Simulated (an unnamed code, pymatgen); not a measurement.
**What does YbB look like in a diffractometer?**

Space group Pm-3m (no. 221), a = 3.1689 Å.

```csv
site,atom,x,y,z
1b,Yb,1/2,1/2,1/2
1a,B,0,0,0
```

The structure is made up (other elements in a known structure type) and was relaxed with DFT (PBE) in that symmetry; it need not be stable.

Give the powder pattern for neutrons of λ = 1.1545 Å (absorption by B left out), 2θ from 0° to 135° (lines of intensity 1 or more; isotropic B of 0.29 Å² (Yb) and 0.54 Å² (B)).

```tsv
2θ (°)	d (Å)	I	hkl
20.991	3.1689	16.4	100
29.857	2.2408	100.0	110
36.783	1.8296	7.5	111
42.732	1.5845	25.0	200
48.074	1.4172	13.8	210
53.000	1.2937	67.0	211
62.025	1.1204	25.3	220
66.252	1.0563	10.2	221, 300
70.345	1.0021	40.9	310
74.337	0.9555	6.9	311
78.251	0.9148	11.6	222
82.111	0.8789	6.1	320
85.935	0.8469	60.8	321
93.545	0.7922	6.8	400
97.366	0.7686	10.4	322, 410
101.219	0.7469	38.0	411, 330
105.125	0.7270	5.0	331
109.105	0.7086	24.1	420
113.183	0.6915	9.9	421
117.389	0.6756	23.6	332
126.353	0.6469	24.0	422
131.233	0.6338	6.7	430, 500
```

The strongest lines are 110 at 29.86°, 211 at 53.00° and 321 at 85.94°. Calculated with pymatgen: kinematic powder neutron diffraction, constant wavelength, bound coherent scattering lengths of natural elements, Lorentz factor 1/(sin² θ cos θ), nuclear scattering alone.

Intensity goes as |F|² × multiplicity × Lorentz factor, with F = Σ b exp(−B s²) × Σ exp 2πi(hx + ky + lz) over the elements, s = sin θ/λ (b in fm):

| hkl | s (Å⁻¹) | Yb: b·T × phase sum | B: b·T × phase sum | abs F | m | L | I |
| --- | --- | --- | --- | --- | --- | --- | --- |
| 110 | 0.223 | 12.25 × (1.00) | 5.16 × (1.00) | 17.4 | 12 | 15.6 | 100.0 |
| 320 | 0.569 | 11.32 × (-1.00) | 4.45 × (1.00) | 6.9 | 24 | 3.1 | 6.1 |
| 310 | 0.499 | 11.56 × (1.00) | 4.63 × (1.00) | 16.2 | 24 | 3.7 | 40.9 |

For 110, |F| is 100 % of what all atoms in phase would give; for 320 it is 44 %.

Run times and hardware (YbB), all on 4 threads of Arm Neoverse N1, shared host:

| program | run | level | atoms | k-mesh | cutoff | wall time |
| --- | --- | --- | --- | --- | --- | --- |
| pymatgen | neutron powder pattern | – | – | – | – | 2 s |
| unnamed code | cell relaxation | PBE, spin-polarised | 2 | 8×8×8 | 420 eV | 11 s |

[Logs are printed without paths, hosts, clocks, repeated set-up lines and the standing remarks that a program may print on its own settings, such as how far it seeks lower states.]

[A formula made up here can match a known compound.]
